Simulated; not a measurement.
# Puckered GeSe bilayer (AB) in a perpendicular field

What dipole does a perpendicular field induce in the puckered GeSe bilayer (AB), and does the gap follow? A positive field points along +c.

Calculated with an electronic-structure code; plane-wave DFT, PBE-D3(BJ), built-in PAW.

**1. Set-up**

The cell holds 8 atoms: 4 Ge and 4 Se. Cell: a = 4.260 Å, b = 3.980 Å, c = 47.392 Å, α = 90.0°, β = 90.0°, γ = 90.0°. Regions: layer 1: puckered GeSe, 4 atoms (2 Ge and 2 Se); layer 2: puckered GeSe, 4 atoms (2 Ge and 2 Se). Vacuum lies along c.

**2. Relaxation**

The starting cell is a guess, so the in-plane lattice and the atoms are relaxed first, with the slab cut off from its images along the normal.

Input file input.yaml:

```yaml
crystal:
  lattice:
    - [4.26, 0.0, 0.0]
    - [0.0, 3.98, 0.0]
    - [0.0, 0.0, 47.3920000006]
  atoms:
    - { symbol: Ge, position: [0.06, 0.0, 0.4135719109] }
    - { symbol: Se, position: [0.44, 0.5, 0.4156819716] }
    - { symbol: Se, position: [0.94, 0.0, 0.4662390277] }
    - { symbol: Ge, position: [0.56, 0.5, 0.4683490885] }
    - { symbol: Ge, position: [0.06, 0.5, 0.5316509115] }
    - { symbol: Se, position: [0.44, 0.0, 0.5337609723] }
    - { symbol: Se, position: [0.94, 0.5, 0.5843180284] }
    - { symbol: Ge, position: [0.56, 0.0, 0.5864280891] }
  periodic: [true, true, false]
kpoints:
  mp_grid: { grid: [8, 8, 1] }
hamiltonian:
  xc: pbe
  dispersion: d3bj
scf:
  occupations: { method: fermi_dirac, width: 0.05 }
  convergence: { dr2_threshold: 1.0e-09 }
relax:
  f_tol: 0.004
  max_steps: 90
  cell: {}
output:
  write_potential: true
  write_density: true
  volumetric_format: npy
```

Launch:

```sh
$ dft run input.yaml --threads 4 --pin off --max-ram 8192MiB --backend cpu --events-out ev --progress --plain --runs-dir out
```

Numbers of over 12 decimals in the logs are rounded to 6 here.

The log of the run:

```text
Warning: relax.cell: scf.convergence.dr2_threshold = 1e-9 eV is looser than the 2.41729187573e-10 eV advised for a relaxation that steers and ends on the stress (1e-10 eV for each atom of the cell: 8, times the square of relax.cell.stress_2d_tol = 0.05 N/m over 18.2 Å (the atoms' height at the walk's start and 5 Å past either face), 2.748e-2 GPa, over a crystal's default 0.05). What an SCF threshold leaves in a stress goes as its square root, and in the free energy as the threshold itself, and one threshold admits the most on a small cell: [figures from the program's tests cut] Set scf.convergence.dr2_threshold to 2.41729187573e-10 eV or tighter. [rest of the remark cut]
Engine: dft, aarch64-unknown-linux-gnu
Pseudopotentials: kind: paw
Pseudopotential: Ge, paw, valence charge 14, recommended cutoff 420 eV (normal), Ge.paw
Pseudopotential: Se, paw, valence charge 16, recommended cutoff 420 eV (normal), Se.paw
Functional definition: PBE
  parameter kappa = 0.804
  parameter beta = 0.066725
  exchange = pbe_x(kappa = kappa, mu = beta*pi^2/3)
  correlation = pbe_c(beta = beta)
Crystal: 8 atoms, lattice volume = 803.522 Å³
Basis set: ecut = 420 eV, 15757 PW (Γ), exchange–correlation on 60×54×640 points (8 copies of the dense FFT grid, shifted against one another)
Bands: 72, of which v1, the nominal top of the filled ones, is band 60 counted from 1 (59 counted from 0)
Symmetry: 4 space group operations
Space group: Pmc21 (ITA 26), of the structure as read, at distance tolerance 9.3e-5 Å
k-points: 25 of 64 (time reversal used)
Non-local potential: Ge, projectors of the file, l = 0: 2, l = 1: 2, l = 2: 3, l = 3: 1
Non-local potential: Se, projectors of the file, l = 0: 2, l = 1: 2, l = 2: 3, l = 3: 1
PAW form: soft (Blöchl's): semilocal exchange-correlation on the pseudo side does not see the compensation charge
PAW one-centre angular grid: Ge, 590 points (default); XC on 64 Gauss nodes
PAW one-centre angular grid: Se, 590 points (default); XC on 64 Gauss nodes
Initial density: superposition of atomic densities (neutral atoms: chi_scale 0, normalization atom), corrected by the library's trained network
Initial wavefunctions: pseudopotential atomic-orbital guess
Functional: x = pbe(κ = 0.804, μ = 0.219515), c = pbe(β = 0.066725)
SCF iter   1: F=—  HF=-39060.154143 eV  |F-HF|=—  |Δ(HF+E_count)|=         —  Δρ=9.93e-4  dr2=3.06e-2  ethr=1.77e-3  ⟨swp⟩=10.1  Hψ=8078  notcnv=0  defer=20
preconditioner: auto → Resta (q_TF=auto, 1.987 Å⁻¹)  ε∞=1.8  [insulator: Δε(μ)=1.312 eV  Ē_g=9.125 eV  σ=0.050 eV  W_gap=1.00  n_scr=108 (ndim 8)  ℏωp=8.3 eV  f_vac=0.746  D(μ)=0.00/eV (n_scr^D=0)  ε∞_Penn≈1.8  vacuum switching on, ρ_ref=6.0e-3 e/Å³]
SCF iter   2: F=—  HF=-39060.148513 eV  |F-HF|=—  |Δ(HF+E_count)|=   5.63e-3  Δρ=7.24e-4  dr2=4.64e-2  ethr=2.55e-5  ⟨swp⟩=3.8  Hψ=4122  notcnv=0  defer=99
SCF iter   3: F=—  HF=-39060.144162 eV  |F-HF|=—  |Δ(HF+E_count)|=   4.35e-3  Δρ=3.81e-4  dr2=4.96e-3  ethr=2.55e-5  ⟨swp⟩=2.2  Hψ=2130  notcnv=0  defer=99
SCF iter   4: F=—  HF=-39060.144097 eV  |F-HF|=—  |Δ(HF+E_count)|=   6.55e-5  Δρ=1.40e-4  dr2=3.17e-4  ethr=4.13e-6  ⟨swp⟩=2.4  Hψ=1963  notcnv=0  defer=99
SCF iter   5: F=—  HF=-39060.144204 eV  |F-HF|=—  |Δ(HF+E_count)|=   1.07e-4  Δρ=3.35e-5  dr2=1.54e-5  ethr=2.64e-7  ⟨swp⟩=3.0  Hψ=2520  notcnv=0  defer=99
SCF iter   6: F=—  HF=-39060.144197 eV  |F-HF|=—  |Δ(HF+E_count)|=   6.87e-6  Δρ=1.26e-5  dr2=1.13e-6  ethr=1.29e-8  ⟨swp⟩=3.4  Hψ=3207  notcnv=0  defer=99
SCF iter   7: F=—  HF=-39060.144266 eV  |F-HF|=—  |Δ(HF+E_count)|=   6.90e-5  Δρ=3.80e-6  dr2=1.59e-7  ethr=9.38e-10  ⟨swp⟩=3.0  Hψ=3387  notcnv=0  defer=99
SCF iter   8: F=—  HF=-39060.144266 eV  |F-HF|=—  |Δ(HF+E_count)|=   1.58e-7  Δρ=9.10e-7  dr2=6.38e-9  ethr=1.33e-10  ⟨swp⟩=3.0  Hψ=3340  notcnv=0  defer=99
SCF iter   9: F=-39060.144266 eV  HF=-39060.144266 eV  |F-HF|=9.80e-9  |Δ(HF+E_count)|=   1.47e-8  Δρ=3.31e-7  dr2=6.05e-10  ethr=1.00e-12  ⟨swp⟩=11.1  Hψ=11880  notcnv=0
SCF 1 converged in 9 iterations: F = -39060.144266 eV  dr2 = 6.05e-10
  greatest PAW one-centre occupation: 1.000 electrons in one spin orbital (limit 2), on the Se atom at site 2 (counted from 0), in its partial waves of l = 2
relax step   1: F+E_penalty+E_count = -39060.14426608 eV  Δ(F+E_penalty+E_count) = +0.000e0 eV  max|allowed force component| = 5.011e-1 eV/Å  Δτ_max = 0.0000 Å  P = +1.798 N/m  Ω = 803.522 Å³  fix = [c, alpha, beta]  reactions: c +0.000 N/m  (9 SCF iters, accepted)
Crystal: 8 atoms, lattice volume = 793.236 Å³
Basis set: ecut = 420 eV, 15569 PW (Γ), exchange–correlation on 60×54×640 points (8 copies of the dense FFT grid, shifted against one another)
Initial density: handed on by an earlier stage of this run
Initial wavefunctions: those handed on with the density
iter 1 solved again at ethr=1.07e-4 eV; its pass at ethr=3.10e-3 eV (dr2=1.29e-1 eV) is discarded
SCF iter   1: F=—  HF=-39060.184322 eV  |F-HF|=—  |Δ(HF+E_count)|=         —  Δρ=4.48e-3  dr2=1.29e-1  ethr=1.07e-4  ⟨swp⟩=3.5  Hψ=9669  notcnv=0
preconditioner: auto → Resta (q_TF=auto, 1.992 Å⁻¹)  ε∞=1.8  [insulator: Δε(μ)=1.036 eV  Ē_g=9.082 eV  σ=0.050 eV  W_gap=1.00  n_scr=106 (ndim 8)  ℏωp=8.3 eV  f_vac=0.753  D(μ)=0.00/eV (n_scr^D=0)  ε∞_Penn≈1.8  vacuum switching on, ρ_ref=6.0e-3 e/Å³]
SCF iter   2: F=—  HF=-39060.168823 eV  |F-HF|=—  |Δ(HF+E_count)|=   1.55e-2  Δρ=2.22e-3  dr2=3.02e-2  ethr=1.07e-4  ⟨swp⟩=3.2  Hψ=2606  notcnv=0
SCF iter   3: F=—  HF=-39060.175312 eV  |F-HF|=—  |Δ(HF+E_count)|=   6.49e-3  Δρ=1.20e-3  dr2=7.05e-2  ethr=2.52e-5  ⟨swp⟩=4.7  Hψ=4412  notcnv=0  recentre
SCF iter   4: F=—  HF=-39060.169045 eV  |F-HF|=—  |Δ(HF+E_count)|=   6.27e-3  Δρ=3.53e-4  dr2=5.99e-3  ethr=2.52e-5  ⟨swp⟩=3.0  Hψ=2472  notcnv=0  defer=33
SCF iter   5: F=—  HF=-39060.168533 eV  |F-HF|=—  |Δ(HF+E_count)|=   5.12e-4  Δρ=1.35e-4  dr2=1.06e-4  ethr=4.99e-6  ⟨swp⟩=2.7  Hψ=2353  notcnv=0  defer=37
SCF iter   6: F=—  HF=-39060.168564 eV  |F-HF|=—  |Δ(HF+E_count)|=   3.13e-5  Δρ=3.55e-5  dr2=8.54e-6  ethr=8.87e-8  ⟨swp⟩=3.1  Hψ=3083  notcnv=0  defer=37
SCF iter   7: F=—  HF=-39060.168647 eV  |F-HF|=—  |Δ(HF+E_count)|=   8.26e-5  Δρ=8.44e-6  dr2=5.04e-7  ethr=7.12e-9  ⟨swp⟩=3.0  Hψ=3376  notcnv=0  defer=37
SCF iter   8: F=—  HF=-39060.168647 eV  |F-HF|=—  |Δ(HF+E_count)|=   3.29e-7  Δρ=2.67e-6  dr2=5.86e-8  ethr=4.20e-10  ⟨swp⟩=3.0  Hψ=3194  notcnv=0  defer=37
SCF iter   9: F=—  HF=-39060.168647 eV  |F-HF|=—  |Δ(HF+E_count)|=   9.72e-8  Δρ=7.91e-7  dr2=4.39e-9  ethr=4.88e-11  ⟨swp⟩=3.2  Hψ=3176  notcnv=0  defer=37
[...]
relax step   8: F+E_penalty+E_count = -39060.26597241 eV  Δ(F+E_penalty+E_count) = -6.339e-5 eV  max|allowed force component| = 9.214e-4 eV/Å  Δτ_max = 0.0024 Å  P = +0.006 N/m  Ω = 803.742 Å³  energy of the carried Pulay correction = -6.061e-6 eV  fix = [c, alpha, beta]  reactions: c +0.000 N/m  (6 SCF iters, accepted)
Initial wavefunctions: pseudopotential atomic-orbital guess (no wavefunctions were taken with the density)
iter 1 solved again at ethr=2.74e-7 eV; its pass at ethr=3.10e-3 eV (dr2=3.29e-4 eV) is discarded
SCF iter   1: F=—  HF=-39060.248004 eV  |F-HF|=—  |Δ(HF+E_count)|=         —  Δρ=2.24e-4  dr2=9.27e-6  ethr=2.74e-7  ⟨swp⟩=5.4  Hψ=13957  notcnv=0
preconditioner: auto → Resta (q_TF=auto, 1.987 Å⁻¹)  ε∞=1.8  [insulator: Δε(μ)=1.151 eV  Ē_g=8.991 eV  σ=0.050 eV  W_gap=1.00  n_scr=104 (ndim 8)  ℏωp=8.3 eV  f_vac=0.748  D(μ)=0.00/eV (n_scr^D=0)  ε∞_Penn≈1.8  vacuum switching on, ρ_ref=5.9e-3 e/Å³]
SCF iter   2: F=—  HF=-39060.259611 eV  |F-HF|=—  |Δ(HF+E_count)|=   1.16e-2  Δρ=1.13e-4  dr2=3.35e-6  ethr=7.72e-9  ⟨swp⟩=4.1  Hψ=3801  notcnv=0  defer=1
SCF iter   3: F=—  HF=-39060.264929 eV  |F-HF|=—  |Δ(HF+E_count)|=   5.32e-3  Δρ=3.48e-5  dr2=8.24e-6  ethr=2.79e-9  ⟨swp⟩=3.2  Hψ=2668  notcnv=0  defer=5  recentre
SCF iter   4: F=—  HF=-39060.265898 eV  |F-HF|=—  |Δ(HF+E_count)|=   9.70e-4  Δρ=6.46e-6  dr2=1.48e-7  ethr=2.79e-9  ⟨swp⟩=2.6  Hψ=2321  notcnv=0  defer=7
SCF iter   5: F=—  HF=-39060.265985 eV  |F-HF|=—  |Δ(HF+E_count)|=   8.63e-5  Δρ=9.34e-7  dr2=5.92e-9  ethr=1.23e-10  ⟨swp⟩=3.1  Hψ=2557  notcnv=0  defer=7
iter 6 met the thresholds in force, and the SCF goes on: an eigenvalue changes by 11.45 meV, over its tolerance of 1.05 meV (output.eigenvalues, Limitations)
SCF iter   6: F=-39060.265989 eV  HF=-39060.265989 eV  |F-HF|=1.58e-7  |Δ(HF+E_count)|=   4.00e-6  Δρ=2.83e-7  dr2=6.10e-10  ethr=1.00e-12  ⟨swp⟩=18.2  Hψ=13704  notcnv=0
iter 7 met the thresholds in force, and the SCF goes on: an eigenvalue changes by 2.01 meV, over its tolerance of 1.03 meV (output.eigenvalues, Limitations)
SCF iter   7: F=-39060.265989 eV  HF=-39060.265989 eV  |F-HF|=4.50e-9  |Δ(HF+E_count)|=   1.54e-7  Δρ=8.38e-8  dr2=8.91e-11  ethr=1.00e-12  ⟨swp⟩=7.2  Hψ=9975  notcnv=0
Mixer restart at iter 7: flushing history
SCF iter   8: F=-39060.265989 eV  HF=-39060.265989 eV  |F-HF|=6.04e-10  |Δ(HF+E_count)|=   4.84e-9  Δρ=1.08e-7  dr2=2.77e-10  ethr=1.00e-12  ⟨swp⟩=6.6  Hψ=10052  notcnv=0
WARN: dispersion: an atom stands within reach of a switch of its C6 between two reference coordination numbers of its element: through that C6 alone, e_disp changes by 0.025 eV or more while the distances to its neighbours run over a stretch of 0.05 Å that contains this geometry (sites counted from 0 in the run's list of atoms or, in a supercell that it derives, in that cell's: here a list of 8) — site 3 (Ge): coordination number 3.248 (about 3.02 to 3.47 with every neighbour 0.05 Å farther or nearer), switch near 3.408 between the references 2.919 (weight 0.78) and 3.897 (weight 0.22), e_disp changing by some 0.03 eV; [rest of the remark cut]
SCF 9 converged in 8 iterations: F = -39060.265989 eV  dr2 = 2.77e-10
relax step   9: F+E_penalty+E_count = -39060.26598881 eV  Δ(F+E_penalty+E_count) = -1.640e-5 eV  max|allowed force component| = 9.209e-4 eV/Å  Δτ_max = 0.0000 Å  P = +0.006 N/m  Ω = 803.742 Å³  fix = [c, alpha, beta]  reactions: c +0.000 N/m  stress off target by 8.05e-3 N/m on what of the cell is left free  SCF on the basis re-selected at this cell (its energy is not comparable with the rows above)  (8 SCF iters)
basis re-selected at this cell: Δ(F+E_penalty+E_count) = -1.640e-5 eV, ΔP = -0.000 N/m vs the last step (what re-selecting the basis moved, of the pressure what is left beyond the Pulay correction that the steps carried, after the strain that the cell walked since its last selection, with what the two solves' SCF thresholds leave and, on support functions, any second-order correction that the steps lacked; it is no m [...]
dispersion: the relaxed geometry stands within reach of a switch of an atom's C6, across which e_disp changes (each atom's share, over what another start of this relaxation can change, by strains that relax.cell.fix and crystal.periodic leave, which move a neighbour at the mean distance by 0.05 Å at the most, and each atom moved with its periodic images by 0.025 Å at the most, and none along a coordinate that relax.c [...]
SCF converged after 8 iterations
an eigenvalue changed by more than its tolerance at an iteration that met the thresholds in force, so the SCF went on 2 times, its first undamped step at iteration 7: the last check found none over its tolerance
Free energy (F): -39060.265989 eV
Harris-Foulkes:  -39060.265989 eV  (|F-HF|=6.04e-10)
Internal energy: -39060.265987 eV  (E = F + TS)
E sigma→0 (E₀):  -39060.265988 eV
Entropy (-TS):   -0.000001 eV (-0.000 meV/atom)
Fermi energy:    -4.051627 eV
--- Per-component energies (eV) ---
  E_band       = -3657.174925
  E_kinetic    = 909.081264
  E_local      = -657445.991703  (includes V_loc(G=0)·N_el)
  E_nonlocal   = -726.478275
  E_hartree    = 327295.932095
  E_xc         = -716.823209
  E_vxc        = -646.965768  (∫ρ·V_xc dr)
  E_paw        = -15704.408720  (= ΣΔE_a)
  E_vpaw       = -338.685276  (= ΣTr[D̂ρ^β])
  E_aug_tail   = -0.001209  (compensation charges beyond the density's cutoff)
  E_ewald      = 307330.771591
  E_disp       = -2.347822  (pairwise vdW)
  E_smearing   = -0.000001  (= −TS)
  E_closure    = 0.000000  (closes the sum)
  Σ components = -39060.265989   (vs F -39060.265989, Δ=0.00e0)
--- Forces (eV/Å), atoms counted from 1 ---
  atom   1  Ge    -0.00031615    -0.00000000    -0.00087737
  atom   2  Se     0.00072912     0.00000000     0.00013435
  atom   3  Se     0.00050797     0.00000000     0.00030481
  atom   4  Ge    -0.00092094    -0.00000000     0.00037751
  atom   5  Ge    -0.00092094    -0.00000000    -0.00037751
  atom   6  Se     0.00050797     0.00000000    -0.00030481
  atom   7  Se     0.00072912     0.00000000    -0.00013435
  atom   8  Ge    -0.00031615    -0.00000000     0.00087737
  max |Σ_I F_I| component: 1.02e-8 eV/Å
--- 2D stress c σ (N/m, compression-positive) ---
        0.008050      -0.000000       0.000000
       -0.000000       0.003070       0.000000
        0.000000       0.000000       0.000000
  P = ½ c Tr σ = 0.0056 N/m
--- Band table (eV; the first three rows and the last of 25) ---
  k-point 0: bands = [... 56 lower, -6.4137, -6.2323, -5.2105, -5.1198, -3.3822, -2.0672, -1.8745, -1.8301, ... 8 higher]
  k-point 1: bands = [... 56 lower, -6.1351, -6.0624, -5.2066, -5.1432, -3.3698, -1.9883, -1.6605, -1.4253, ... 8 higher]
  k-point 2: bands = [... 56 lower, -5.8108, -5.7223, -5.3344, -5.2867, -3.2317, -2.7721, -2.5588, -2.0028, ... 8 higher]
  k-point 24: bands = [... 56 lower, -6.3198, -6.3198, -6.3095, -6.3095, -1.6252, -1.6252, -1.4650, -1.4650, ... 8 higher]
  the weakly bound empty levels are not read free of the cell's end (no_gap_told)
--- Relaxed structure (8 steps of the walk, 8 accepted, 1 SCFs on fresh bases) ---
  F+E_penalty+E_count = -39060.26598881 eV   max|allowed force component| = 9.209e-4 eV/Å   (the final SCF, on the basis selected at the relaxed cell)
  cell:  # Å, volume = 803.7421 Å³
    - [4.315874, 0.0, 0.0]
    - [0.0, 3.929551, 0.0]
    - [0.0, 0.0, 47.3920000006]
  atoms:
    - { symbol: Ge, position: [0.045945, 0, 0.414846] }
    - { symbol: Se, position: [0.452434, 0.500000, 0.415204] }
    - { symbol: Se, position: [0.953618, 0, 0.467677] }
    - { symbol: Ge, position: [0.548002, 0.500000, 0.468514] }
    - { symbol: Ge, position: [0.048002, 0.500000, 0.531486] }
    - { symbol: Se, position: [0.453618, 0, 0.532323] }
    - { symbol: Se, position: [0.952434, 0.500000, 0.584796] }
    - { symbol: Ge, position: [0.545945, 0, 0.585154] }
```

Elapsed: 6.7 min, on 4 threads of Arm Neoverse V1, shared host; peak memory 2 GiB; 26 min of CPU time.

The steps of the relaxation:

```csv
step,energy less that of the first step (eV),largest force component (eV/Å),volume (Å³)
1,0.0000,0.5011,803.52
2,-0.0244,0.3594,793.24
3,-0.1100,0.1094,797.12
4,-0.1129,0.0965,798.62
5,-0.1208,0.0367,803.40
6,-0.1215,0.0138,804.62
7,-0.1216,0.0114,802.93
8,-0.1217,0.0009,803.74
9*,-0.1217,0.0009,803.74
```

Relaxation steps marked * repeat the geometry before them on a plane-wave basis chosen anew for their cell, so energy and pressure can jump there.

The run keeps the 4 symmetry operations that it works with, so distortions that break them were not tested.

```csv
cell as run,before,after,change
a (Å),4.260,4.316,+1.3 %
b (Å),3.980,3.930,-1.3 %
```

The atoms that moved most (Å, along periodic axes as changes of fractional coordinates times the final cell, across vacuum about the mean position):

```csv
atom,dx,dy,dz,length
Se3,0.059,0.000,0.068,0.090
Se6,0.059,0.000,-0.068,0.090
Ge1,-0.061,0.000,0.060,0.086
Ge8,-0.061,0.000,-0.060,0.086
Se2,0.054,0.000,-0.023,0.058
Se7,0.054,0.000,0.023,0.058
Ge5,-0.052,0.000,-0.008,0.052
Ge4,-0.052,0.000,0.008,0.052
```

The lattice constant a goes from 4.260 to 4.316 Å.

(Part 1 of 3 ends here.)

[Logs are printed without paths, hosts, clocks, repeated set-up lines and the standing remarks that a program may print on its own settings, such as how far it seeks lower states.]

[Hosts, paths, dates, database ids (printed as entryN), source tags and the programs' standing remarks are cut or masked in the printed files.]

[Maps of the electrostatic potential energy from the program leave out the sawtooth potential of an applied field or a dipole correction, so their vacuum need not be flat; planar profiles and work functions include it.]
